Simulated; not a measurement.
Entries from a set of simulations; values are calculated unless marked as measured.

## Simulated STM of Au(100)-(2x1)-As, hollow site

The cell holds 9 atoms: 8 Au and 1 As. Its edges and angles: a = 5.770 Å, b = 2.885 Å, c = 24.733 Å, α = 90.0°, β = 90.0°, γ = 90.0°. Vacuum lies along c.

| Property | Result |
| --- | --- |
| method | plane-wave DFT, LDA, built-in PAW; Tersoff-Hamann images (and 3 further levels or steps) |
| program | unnamed code |
| settings of one run | cutoff 420 eV, 10×20×1 k-mesh, Fermi-Dirac occupations, smearing width 0.05 eV, surface Au(100)-(2x1)-As, hollow site, biases (-0.05, -0.4, -1.2, 0.05, 0.4, 1.2) V, heights (3.5) Å |
| cost | 6 runs, 16 min in all on 4 threads of Arm Neoverse N1, shared host (the runs of this entry) |
| notes | The program’s warnings: xc potential rough in thin density. Windows of 0.1 eV or less hold few states of the mesh, so their images are sensitive to sampling. The in-plane cell was held at the value typed in, not relaxed. Spin-orbit coupling is left out, which matters for the bands of elements this heavy. |
| work function | 4.82 eV |
| filled states, sample bias -0.05 V, setpoint the mean density at 3.5 Å | corrugation 0.84 Å, highest over As |
| filled states, sample bias -0.4 V, setpoint the mean density at 3.5 Å | corrugation 1.1 Å, highest over As |
| filled states, sample bias -1.2 V, setpoint the mean density at 3.5 Å | corrugation 1.1 Å, highest over As |
| empty states, sample bias +0.05 V, setpoint the mean density at 3.5 Å | corrugation 1.7 Å, highest 1.4 Å off the nearest upper atom (As) |
| empty states, sample bias +0.4 V, setpoint the mean density at 3.5 Å | corrugation 1.1 Å, highest over As |
| empty states, sample bias +1.2 V, setpoint the mean density at 3.5 Å | corrugation 1.1 Å, highest over As |

The bright spots lie over As in the filled states and over a site between the upper atoms or, by bias and height, over As in the empty states, with corrugations from 0.84 to 1.7 Å. Between 3 and 5 Å the density falls as exp(−2κz) with κ from 1.16 to 1.38 Å⁻¹, so the current drops by a factor of 10 to 16 per ångström.

[Hosts, paths, dates, database ids (printed as entryN), source tags and the programs' standing remarks are cut or masked in the printed files.]
